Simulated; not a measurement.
# Changing one interface of NiSi2/Si/NiSi2, part 4 of 7

The clean NiSi2/Si/NiSi2 junction against two with a changed interface. Both electrodes are NiSi2 fluorite(111) turned by 180 degrees (type B); the barrier is Si diamond(111) (whole bilayers). In the first transport cell, after relaxation, the nearest pair of electrode and barrier is Si–Si at 2.37 Å, along the normal, at the lower face and Si–Si at 2.37 Å, along the normal, at the upper one. Added layers are forced onto the same net, whatever their own spacing. All share a net of side 3.854 Å, which strains the lower electrode by +0.4 % and the barrier by -0.4 %, against typed lattice constants near PBE's. The first steps treat the bulk electrodes alone.

PBE DFT, plane waves, PAW files (the session's first sound run).

So far, transmission at the Fermi level (a spin, zone mean): step 4 (T(E) of the junction, inserted clean, atomic planes in the …) 0.106.

## Step 5: Conductance on a fine mesh, inserted clean, atomic planes in the barrier 6

Level of this step: PBE DFT, plane waves, PAW files; ballistic transmission by layer matching between semi-infinite leads.

The conductance needs T(E) within ten thermal energies of the Fermi level, on steps under 1.5 kT, and a finer mesh (24×24), since the current can rest on few wavevectors.

input.yaml reads:

```yaml
crystal:
  lattice:
    - [3.854, 0.0, 0.0]
    - [-1.927, 3.3376619062, 0.0]
    - [0.0, 0.0, 76.5171512243]
  atoms:
    - { symbol: Si, position: [0.0, 0.0, 0.0914827576] }
    - { symbol: Si, position: [0.33333333, 0.66666667, 0.1119476879] }
    - { symbol: Ni, position: [0.0, 0.0, 0.1223286877] }
    - { symbol: Si, position: [0.66666667, 0.33333333, 0.1327096875] }
    - { symbol: Si, position: [0.0, 0.0, 0.1531746178] }
    - { symbol: Ni, position: [0.66666667, 0.33333333, 0.1635556176] }
    - { symbol: Si, position: [0.33333333, 0.66666667, 0.1739366173] }
    - { symbol: Si, position: [0.66666667, 0.33333333, 0.1944015476] }
    - { symbol: Ni, position: [0.33333333, 0.66666667, 0.2047825474] }
    - { symbol: Si, position: [0.0, 0.0, 0.2151635472] }
    - { symbol: Si, position: [0.33333333, 0.66666667, 0.2356284775] }
    - { symbol: Ni, position: [0.0, 0.0, 0.2460094773] }
    - { symbol: Si, position: [0.66666667, 0.33333333, 0.256390477] }
    - { symbol: Si, position: [0.0, 0.0, 0.2768554074] }
    - { symbol: Ni, position: [0.66666667, 0.33333333, 0.2872364071] }
    - { symbol: Si, position: [0.33333333, 0.66666667, 0.2976174069] }
    - { symbol: Si, position: [0.66666667, 0.33333333, 0.3180823372] }
    - { symbol: Ni, position: [0.33333333, 0.66666667, 0.328463337] }
    - { symbol: Si, position: [0.0, 0.0, 0.3388443367] }
    - { symbol: Si, position: [0.33333333, 0.66666667, 0.3593092671] }
    - { symbol: Ni, position: [0.0, 0.0, 0.3696902668] }
    - { symbol: Si, position: [0.66666667, 0.33333333, 0.3800712666] }
    - { symbol: Si, position: [0.0, 0.0, 0.4005361969] }
    - { symbol: Ni, position: [0.66666667, 0.33333333, 0.4109171967] }
    - { symbol: Si, position: [0.33333333, 0.66666667, 0.4224658186] }
    - { symbol: Si, position: [0.33333333, 0.66666667, 0.4534724807] }
    - { symbol: Si, position: [0.66666667, 0.33333333, 0.4637812213] }
    - { symbol: Si, position: [0.66666667, 0.33333333, 0.4947764174] }
    - { symbol: Si, position: [0.0, 0.0, 0.5052240513] }
    - { symbol: Si, position: [0.0, 0.0, 0.5362191547] }
    - { symbol: Si, position: [0.33333333, 0.66666667, 0.5465277605] }
    - { symbol: Si, position: [0.33333333, 0.66666667, 0.5775343644] }
    - { symbol: Ni, position: [0.0, 0.0, 0.5890828033] }
    - { symbol: Si, position: [0.66666667, 0.33333333, 0.5994638031] }
    - { symbol: Si, position: [0.0, 0.0, 0.6199287334] }
    - { symbol: Ni, position: [0.66666667, 0.33333333, 0.6303097332] }
    - { symbol: Si, position: [0.33333333, 0.66666667, 0.6406907329] }
    - { symbol: Si, position: [0.66666667, 0.33333333, 0.6611556633] }
    - { symbol: Ni, position: [0.33333333, 0.66666667, 0.671536663] }
    - { symbol: Si, position: [0.0, 0.0, 0.6819176628] }
    - { symbol: Si, position: [0.33333333, 0.66666667, 0.7023825931] }
    - { symbol: Ni, position: [0.0, 0.0, 0.7127635929] }
    - { symbol: Si, position: [0.66666667, 0.33333333, 0.7231445926] }
    - { symbol: Si, position: [0.0, 0.0, 0.743609523] }
    - { symbol: Ni, position: [0.66666667, 0.33333333, 0.7539905227] }
    - { symbol: Si, position: [0.33333333, 0.66666667, 0.7643715225] }
    - { symbol: Si, position: [0.66666667, 0.33333333, 0.7848364528] }
    - { symbol: Ni, position: [0.33333333, 0.66666667, 0.7952174526] }
    - { symbol: Si, position: [0.0, 0.0, 0.8055984524] }
    - { symbol: Si, position: [0.33333333, 0.66666667, 0.8260633827] }
    - { symbol: Ni, position: [0.0, 0.0, 0.8364443824] }
    - { symbol: Si, position: [0.66666667, 0.33333333, 0.8468253822] }
    - { symbol: Si, position: [0.0, 0.0, 0.8672903125] }
    - { symbol: Ni, position: [0.66666667, 0.33333333, 0.8776713123] }
    - { symbol: Si, position: [0.33333333, 0.66666667, 0.8880523121] }
    - { symbol: Si, position: [0.66666667, 0.33333333, 0.9085172424] }
kpoints:
  mp_grid: { grid: [8, 8, 1] }
scf:
  occupations: { method: fermi_dirac, width: 0.1 }
  max_iter: 150
hamiltonian:
  xc: pbe
output:
  transmission:
    kmesh: [24, 24]
    e_range: [-0.26, 0.27]
    de: 0.0375
    leads: [[10, 13], [42, 45]]
```

On the command line:

```sh
$ dft run input.yaml --threads 8 --pin off --max-ram 24576MiB --backend cpu --events-out ev --progress --plain --runs-dir out
```

Numbers of over 12 decimals in the logs are rounded to 6 here.

Log:

```text
[...]
Crystal: 56 atoms, lattice volume = 984.267 Å³
Basis set: ecut = 420 eV, 19299 PW (Γ)
Bands: 280, of which v1, the nominal top of the filled ones, is band 224 counted from 1 (223 counted from 0)
Symmetry: 12 space group operations
[...]
k-points: 10 of 64
[...]
SCF iter   1: F=—  HF=-118882.076395 eV  |F-HF|=—  |Δ(HF+E_count)|=         —  Δρ=1.23e-2  dr2=1.94e1  ethr=1.77e-3  ⟨swp⟩=8.6  Hψ=13919  notcnv=0  defer=79
[...]
SCF iter  10: F=-118881.782184 eV  HF=-118881.782184 eV  |F-HF|=5.79e-8  |Δ(HF+E_count)|=   1.20e-7  Δρ=2.17e-6  dr2=7.18e-8  ethr=2.23e-11  ⟨swp⟩=17.5  Hψ=12887  notcnv=0
SCF 1 converged in 10 iterations: F = -118881.782184 eV  dr2 = 7.18e-8
[...]
transmission: 356 of 3538 steps passed
transmission: 712 of 3538 steps passed
[...]
transmission: 3538 of 3538 steps passed
SCF converged after 10 iterations
Free energy (F): -118881.782184 eV
[...]
Internal energy: -118881.272071 eV  (E = F + TS)
E sigma→0 (E₀):  -118881.527127 eV
Entropy (-TS):   -0.510113 eV (-9.109 meV/atom)
Fermi energy:    8.515825 eV
[...]
--- Band table (eV; the first three rows and the last of 10) ---
  k-point 0: bands = [... 220 lower, 9.5497, 9.7269, 9.7543, 9.7543, 9.7581, 9.7581, 9.7781, 9.9062, ... 52 higher]
  k-point 1: bands = [... 220 lower, 9.1387, 9.2455, 9.2653, 9.3524, 9.3582, 9.3778, 9.3955, 9.5008, ... 52 higher]
  k-point 2: bands = [... 220 lower, 8.3394, 8.4198, 8.4415, 8.5193, 8.5541, 8.6709, 8.6826, 8.7430, ... 52 higher]
  k-point 9: bands = [... 220 lower, 6.9336, 7.2218, 7.2218, 7.6144, 7.6292, 7.9535, 7.9536, 8.9260, ... 52 higher]
--- Transmission ---
  basis      : 121 plane waves across, 58 finite elements along
  points     : 61, standing for a mesh of 24 x 24
  filling    : by the input's occupations and mesh, since the crystals that have channels conduct as metals do. If one of these is a semiconductor, that mesh has misplaced its level
[...]
filled         : 19.7 meV under the level at which it is neutral
    channels       : 1.019097e0 a spin
    conductance    : 6.2262e14 S/m² at 300 K; may be off by some 0.0 % by where its bands' edges are placed, 5.7 % from the k-mesh, 0.9 % from the distance to neutral
    slowest decay  : 0.0208 /Å at (0.2083, 0.1667)
[...]
filled         : 19.7 meV under the level at which it is neutral
    channels       : 1.019097e0 a spin
[...]
slowest decay  : 0.0208 /Å at (0.2083, 0.1667)
  junction   : crystal 0 to crystal 1, 20.40 to 56.12 Å
    transmission   : 9.747588e-2 a spin
    conductance    : 5.3341e13 S/m² at 300 K (6.2080e13 on every other point, 5.3316e13 on every other energy)
    error estimate : 0.0 % from the energy spacing and 0.0 % from band edges of the leads and from resonances (wavevectors taken as independent; lower de), 25.3 % from the k-mesh, 15.7 % from the steps of its leads' Hamiltonians or their offsets (lay more layers), 7.9 % from the distance to neutral
    resistance     : 1.7141e-2 Ω µm² beyond half of each lead's own
```

It took 3.5 min on 8 threads of Arm Neoverse V2, shared host; peak memory 11 GiB.

This step gave:

| Quantity | Value |
| --- | --- |
| transmission at the Fermi level (a spin, zone mean) | 0.09748 |
| channels of the lower lead | 1.019 |
| channels of the upper lead | 1.019 |
| ballistic conductance of the lower lead | 6.23e14 S/m² |
| ballistic conductance of the upper lead | 6.23e14 S/m² |
| junction conductance | 5.33e13 S/m² |
| error estimates by source, in the log's order | 0, 0, 25.3, 15.7, 7.9 % |
| resistance-area product beyond the leads | 0.01714 Ω um² |

One spin. Table of transmission, zone mean by energy, zero at the Fermi level:

| energy (eV) | transmission, zone mean |
| --- | --- |
| -0.260 | 0.0683 |
| -0.223 | 0.0888 |
| -0.185 | 0.0938 |
| -0.147 | 0.118 |
| -0.110 | 0.102 |
| -0.072 | 0.117 |
| -0.035 | 0.110 |
| 0.003 | 0.0975 |
| 0.040 | 0.0653 |
| 0.077 | 0.0611 |
| 0.115 | 0.0748 |
| 0.152 | 0.0897 |
| 0.190 | 0.101 |
| 0.228 | 0.0776 |
| 0.265 | 0.0812 |

One spin. The open channels, zone mean, lower lead = upper lead by energy, zero at the Fermi level:

| energy (eV) | open channels, zone mean, lower lead = upper lead |
| --- | --- |
| -0.260 | 0.842 |
| -0.223 | 0.894 |
| -0.185 | 0.894 |
| -0.147 | 0.936 |
| -0.110 | 1.01 |
| -0.072 | 1.01 |
| -0.035 | 1.03 |
| 0.003 | 1.02 |
| 0.040 | 1.06 |
| 0.077 | 1.08 |
| 0.115 | 1.13 |
| 0.152 | 1.15 |
| 0.190 | 1.16 |
| 0.228 | 1.24 |
| 0.265 | 1.28 |

Transmission over k1 and k2. At 0.0025 eV from the Fermi level; zeros and values more than six decades under the largest are shown at that floor.

log10 of the mean of each cell; the least values stand at a floor. Values, 12 rows by 16 columns:
```
-3.3 -2.8 -2.5 -2.7 -6.0 -6.0 -2.6 -2.5 -2.9 -3.4 -4.4 -5.4 -6.0 -6.0 -4.8 -4.5
-3.2 -2.4 -1.9 -1.2 -0.4 -2.7 -0.5 -1.1 -1.8 -2.3 -3.2 -5.6 -6.0 -6.0 -6.0 -5.3
-6.0 -3.1 -0.4 -0.6 -1.0 -1.3 -1.5 -1.1 -0.6 -1.0 -0.5 -6.0 -6.0 -6.0 -6.0 -6.0
-6.0 -6.0 -2.7 -1.8 -1.0 -0.6 -0.7 -0.6 -0.7 -1.1 -2.3 -4.5 -6.0 -6.0 -5.2 -5.2
-3.1 -2.5 -0.5 -1.5 -1.3 -0.5 -0.2 -0.1 -0.2 -0.5 -1.5 -1.4 -0.4 -2.3 -3.1 -4.0
-3.3 -2.6 -1.4 -0.6 -1.0 -0.6 -0.2 -0.5 -0.8 -0.2 -0.5 -0.9 -0.7 -0.9 -2.3 -3.0
-3.6 -3.2 -2.3 -1.2 -1.0 -0.9 -0.5 -0.1 -0.3 -0.1 -0.3 -0.7 -1.1 -0.9 -1.9 -2.6
-3.8 -4.5 -3.4 -3.0 -0.5 -2.5 -1.5 -0.8 -0.4 -0.3 -0.5 -0.8 -1.3 -2.2 -0.5 -3.1
-6.0 -6.0 -6.0 -6.0 -6.0 -6.0 -0.5 -1.1 -0.9 -1.1 -1.2 -1.0 -1.1 -1.2 -0.5 -6.0
-6.0 -6.0 -6.0 -6.0 -6.0 -6.0 -2.3 -1.2 -0.7 -1.0 -2.2 -1.8 -0.7 -0.8 -1.9 -2.8
-3.5 -4.8 -6.0 -6.0 -6.0 -5.1 -3.3 -2.6 -2.2 -2.0 -0.5 -6.0 -0.5 -2.0 -2.2 -2.6
-3.7 -3.7 -3.8 -6.0 -6.0 -5.3 -3.6 -3.7 -3.3 -3.0 -3.3 -6.0 -6.0 -3.4 -3.0 -3.3
```
Columns: k1 (b1) from -0.5 to 0.458; rows upwards: k2 (b2) from -0.5 to 0.458.

G = 5.3e13 S/m² (1/G = 0.0187 Ω µm²). The largest error estimate is 25 %, from the mesh across the current. In the worse lead the potential repeats within 10 meV, which the program lets pass, though it still puts 16 % of error on the junction's conductance through them. By hand, Landauer's formula with T at one energy: G = (e²/h) ΣT / A = 3.874e-5 S × 0.195 / 12.86 Å² = 5.9e13 S/m², with T summed over both spins. The printed value averages T over the Fermi window and is 0.91 times this.

## Step 6: Relaxing the interfaces, 15 atoms, inserted 1 monolayer of La at the left face

This step: PBE DFT, plane waves, PAW files.

System of this step: NiSi2/1 monolayer of La/Si/NiSi2. The cell holds 15 atoms: 12 Si, 2 Ni and 1 La. Its edges and angles: a = 3.854 Å, b = 3.854 Å, c = 37.218 Å, α = 90.0°, β = 90.0°, γ = 120.0°. Vacuum lies along c.

The new interface needs a relaxation of its own, since bond lengths at the faces set the dipole and the overlap. A short slab in vacuum serves: only the barrier and the layers next to it are taken over, and later cells can add or drop layers in the barrier's middle. The dipole correction removes the field that unlike faces would set up across the vacuum.

input.yaml reads:

```yaml
crystal:
  lattice:
    - [3.854, 0.0, 0.0]
    - [-1.927, 3.3376619062, 0.0]
    - [0.0, 0.0, 37.2184552639]
  atoms:
    - { symbol: Si, position: [0.66666667, 0.33333333, 0.2149471262] }
    - { symbol: Si, position: [0.0, 0.0, 0.256952844] }
    - { symbol: Ni, position: [0.66666667, 0.33333333, 0.2779557029] }
    - { symbol: Si, position: [0.33333333, 0.66666667, 0.2989585618] }
    - { symbol: La, position: [0.66666667, 0.33333333, 0.3618661504] }
    - { symbol: Si, position: [0.66666667, 0.33333333, 0.4486510526] }
    - { symbol: Si, position: [0.0, 0.0, 0.4699176236] }
    - { symbol: Si, position: [0.0, 0.0, 0.5337173364] }
    - { symbol: Si, position: [0.33333333, 0.66666667, 0.5549839073] }
    - { symbol: Si, position: [0.33333333, 0.66666667, 0.6187836202] }
    - { symbol: Si, position: [0.66666667, 0.33333333, 0.6400501911] }
    - { symbol: Si, position: [0.66666667, 0.33333333, 0.7010414382] }
    - { symbol: Ni, position: [0.33333333, 0.66666667, 0.7220442971] }
    - { symbol: Si, position: [0.0, 0.0, 0.743047156] }
    - { symbol: Si, position: [0.33333333, 0.66666667, 0.7850528738] }
kpoints:
  mp_grid: { grid: [8, 8, 1] }
scf:
  occupations: { method: fermi_dirac, width: 0.1 }
  max_iter: 150
hamiltonian:
  xc: pbe
efield:
  axis: 3
  dipole_correction: true
relax:
  f_tol: 0.04
  max_steps: 60
output:
  forces: true
```

Log:

```text
[...]
Crystal: 15 atoms, lattice volume = 478.754 Å³
Basis set: ecut = 420 eV, 9389 PW (Γ), exchange–correlation on 54×54×500 points (8 copies of the dense FFT grid, shifted against one another)
Bands: 63, of which v1, the nominal top of the filled ones, is band 48 counted from 1 (47 counted from 0)
Symmetry: 6 space group operations
[...]
k-points: 10 of 64 (time reversal used)
[...]
SCF iter   1: F=—  HF=-25558.080953 eV  |F-HF|=—  |Δ(HF+E_count)|=         —  Δρ=7.95e-3  dr2=2.10e1  ethr=1.77e-3  p=0.026 e·Å  D=9.77e-3 V/Å  ΔV_dip=-0.36 eV  dr2_dipole=2.00e1  V_vac-E_F(+/−)=4.66/5.02 eV  ⟨swp⟩=8.2  Hψ=3203  notcnv=0
[...]
SCF iter   8: F=-25557.846372 eV  HF=-25557.846374 eV  |F-HF|=2.47e-6  |Δ(HF+E_count)|=   4.60e-6  Δρ=2.88e-5  dr2=6.00e-6  ethr=4.21e-8  p=-0.013 e·Å  D=-4.88e-3 V/Å  ΔV_dip=0.18 eV  dr2_dipole=7.74e-7  V_vac-E_F(+/−)=5.26/5.07 eV  ⟨swp⟩=5.0  Hψ=2195  notcnv=0
SCF 1 converged in 8 iterations: F = -25557.846372 eV  dr2 = 6.00e-6
[...]
relax step   1: F+E_penalty+E_count = -25557.84637164 eV  Δ(F+E_penalty+E_count) = +0.000e0 eV  max|allowed force component| = 8.948e-1 eV/Å  Δτ_max = 0.0000 Å  (8 SCF iters, dr2 threshold 4.00e-5 eV, accepted)
[...]
SCF iter   8: F=-25557.964535 eV  HF=-25557.964542 eV  |F-HF|=7.21e-6  |Δ(HF+E_count)|=   3.69e-6  Δρ=3.62e-5  dr2=7.25e-6  ethr=4.24e-8  p=-0.014 e·Å  D=-5.45e-3 V/Å  ΔV_dip=0.20 eV  dr2_dipole=2.14e-6  V_vac-E_F(+/−)=5.31/5.10 eV  ⟨swp⟩=4.4  Hψ=2073  notcnv=0
SCF 2 converged in 8 iterations: F = -25557.964535 eV  dr2 = 7.25e-6
relax step   2: F+E_penalty+E_count = -25557.96453471 eV  Δ(F+E_penalty+E_count) = -1.182e-1 eV  max|allowed force component| = 3.945e-1 eV/Å  Δτ_max = 0.1500 Å  (8 SCF iters, dr2 threshold 5.00e-5 eV, accepted)
[...]
SCF iter   8: F=-25558.001686 eV  HF=-25558.001686 eV  |F-HF|=1.63e-7  |Δ(HF+E_count)|=   1.01e-6  Δρ=8.44e-6  dr2=7.45e-7  ethr=1.02e-8  p=-0.015 e·Å  D=-5.59e-3 V/Å  ΔV_dip=0.21 eV  dr2_dipole=1.71e-8  V_vac-E_F(+/−)=5.35/5.14 eV  ⟨swp⟩=5.0  Hψ=2306  notcnv=0
SCF 3 converged in 8 iterations: F = -25558.001686 eV  dr2 = 7.45e-7
relax step   3: F+E_penalty+E_count = -25558.00168552 eV  Δ(F+E_penalty+E_count) = -3.715e-2 eV  max|allowed force component| = 2.051e-1 eV/Å  Δτ_max = 0.0840 Å  (8 SCF iters, dr2 threshold 9.73e-6 eV, accepted)
[...]
relax step   4: F+E_penalty+E_count = -25558.01093964 eV  Δ(F+E_penalty+E_count) = -9.254e-3 eV  max|allowed force component| = 9.828e-2 eV/Å  Δτ_max = 0.1012 Å  (8 SCF iters, dr2 threshold 8.17e-6 eV, accepted)
[...]
relax step   5: F+E_penalty+E_count = -25558.01239668 eV  Δ(F+E_penalty+E_count) = -1.457e-3 eV  max|allowed force component| = 2.857e-2 eV/Å  Δτ_max = 0.0263 Å  (7 SCF iters, dr2 threshold 2.22e-6 eV, accepted)
[...]
SCF iter   3: F=-25558.012397 eV  HF=-25558.012397 eV  |F-HF|=2.29e-8  |Δ(HF+E_count)|=   2.45e-8  Δρ=2.93e-6  dr2=3.33e-8  ethr=1.05e-10  p=-0.016 e·Å  D=-6.23e-3 V/Å  ΔV_dip=0.23 eV  dr2_dipole=2.04e-10  V_vac-E_F(+/−)=5.36/5.12 eV  ⟨swp⟩=3.7  Hψ=2731  notcnv=0
SCF 6 converged in 3 iterations: F = -25558.012397 eV  dr2 = 3.33e-8
relax step   6: F+E_penalty+E_count = -25558.01239680 eV  Δ(F+E_penalty+E_count) = -1.236e-7 eV  max|allowed force component| = 2.859e-2 eV/Å  Δτ_max = 0.0000 Å  (3 SCF iters, accepted)
SCF converged after 3 iterations
Free energy (F): -25558.012397 eV
[...]
Internal energy: -25557.750674 eV  (E = F + TS)
E sigma→0 (E₀):  -25557.881535 eV
Entropy (-TS):   -0.261723 eV (-17.448 meV/atom)
Fermi energy:    2.801821 eV
Dipole field:    D = -0.006239 V/Å  (p = -0.016507 e·Å, saw-weighted, corrected)
Work function:   Φ+ = 5.3554 eV   Φ− = 5.1232 eV
[...]
--- Forces (eV/Å), atoms counted from 1 ---
  atom   1  Si    -0.00000000    -0.00000000     0.02859658
  atom   2  Si    -0.00000000     0.00000000     0.00047604
  atom   3  Ni    -0.00000000    -0.00000000    -0.02311428
  atom   4  Si     0.00000000     0.00000000    -0.00032011
  atom   5  La    -0.00000000    -0.00000000    -0.01082807
  atom   6  Si    -0.00000000    -0.00000000    -0.00027238
  atom   7  Si     0.00000000     0.00000000     0.00220887
  atom   8  Si    -0.00000000    -0.00000000    -0.00278655
  atom   9  Si     0.00000000     0.00000000     0.00240163
  atom  10  Si    -0.00000000    -0.00000000     0.00202844
  atom  11  Si     0.00000000     0.00000000    -0.00055505
  atom  12  Si    -0.00000000    -0.00000000     0.00551932
  atom  13  Ni     0.00000000     0.00000000     0.00168552
  atom  14  Si     0.00000000     0.00000000    -0.00453907
  atom  15  Si     0.00000000     0.00000000    -0.00046421
  max |Σ_I F_I| component: 3.67e-5 eV/Å
--- Relaxed structure (6 steps of the walk, 6 accepted, 0 SCFs on fresh bases) ---
  F+E_penalty+E_count = -25558.01239680 eV   max|allowed force component| = 2.859e-2 eV/Å
  atoms:
    - { symbol: Si, position: [0.666667, 0.333333, 0.217359] }
    - { symbol: Si, position: [-2.2421198175027687e-17, -3.454027186056862e-17, 0.253724] }
    - { symbol: Ni, position: [0.666667, 0.333333, 0.279471] }
    - { symbol: Si, position: [0.333333, 0.666667, 0.302191] }
    - { symbol: La, position: [0.666667, 0.333333, 0.362488] }
    - { symbol: Si, position: [0.666667, 0.333333, 0.446144] }
    - { symbol: Si, position: [-2.1033245994680017e-17, -3.45402718605686e-17, 0.467559] }
    - { symbol: Si, position: [-2.0592757124860086e-17, -3.45402718605686e-17, 0.531635] }
    - { symbol: Si, position: [0.333333, 0.666667, 0.552808] }
    - { symbol: Si, position: [0.333333, 0.666667, 0.616706] }
    - { symbol: Si, position: [0.666667, 0.333333, 0.637872] }
    - { symbol: Si, position: [0.666667, 0.333333, 0.701719] }
    - { symbol: Ni, position: [0.333333, 0.666667, 0.725439] }
    - { symbol: Si, position: [-1.307058166526138e-17, -3.454027186056859e-17, 0.745679] }
    - { symbol: Si, position: [0.333333, 0.666667, 0.787174] }
```

Run time: 21 s. Hardware: 8 threads; peak memory 1.4 GiB.

Step by step:

| step | energy less that of the first step (eV) | largest force component (eV/Å) |
| --- | --- | --- |
| 1 | 0.0000 | 0.8948 |
| 2 | -0.1182 | 0.3945 |
| 3 | -0.1553 | 0.2051 |
| 4 | -0.1646 | 0.0983 |
| 5 | -0.1660 | 0.0286 |
| 6 | -0.1660 | 0.0286 |

The run keeps the 6 symmetry operations that it works with, so distortions that break them were not tested.

The atoms that moved most (Å):

| atom | dx | dy | dz | length |
| --- | --- | --- | --- | --- |
| Ni13 | 0.000 | 0.000 | 0.126 | 0.126 |
| Si4 | 0.000 | 0.000 | 0.120 | 0.120 |
| Si2 | 0.000 | 0.000 | -0.120 | 0.120 |
| Si14 | 0.000 | 0.000 | 0.098 | 0.098 |
| Si6 | 0.000 | 0.000 | -0.093 | 0.093 |
| Si1 | 0.000 | 0.000 | 0.090 | 0.090 |
| Si7 | 0.000 | 0.000 | -0.088 | 0.088 |
| Si11 | 0.000 | 0.000 | -0.081 | 0.081 |

This step gave:

```yaml
free_energy: -25558.0124 eV
fermi_energy: 2.802 eV
work_function_upper_face: 5.355 eV
work_function_lower_face: 5.123 eV
dipole_moment: -0.01651 e·Å
dipole_field: -0.006239 V/Å
```

The largest force component on a free atom ends at 0.029 eV/Å. The work functions of the outer faces are 5.12 and 5.36 eV.

[end of part 4 of 7]

[Logs are printed without paths, hosts, clocks, repeated set-up lines and the standing remarks that a program may print on its own settings, such as how far it seeks lower states.]

[Hosts, paths, dates, database ids (printed as entryN), source tags and the programs' standing remarks are cut or masked in the printed files.]
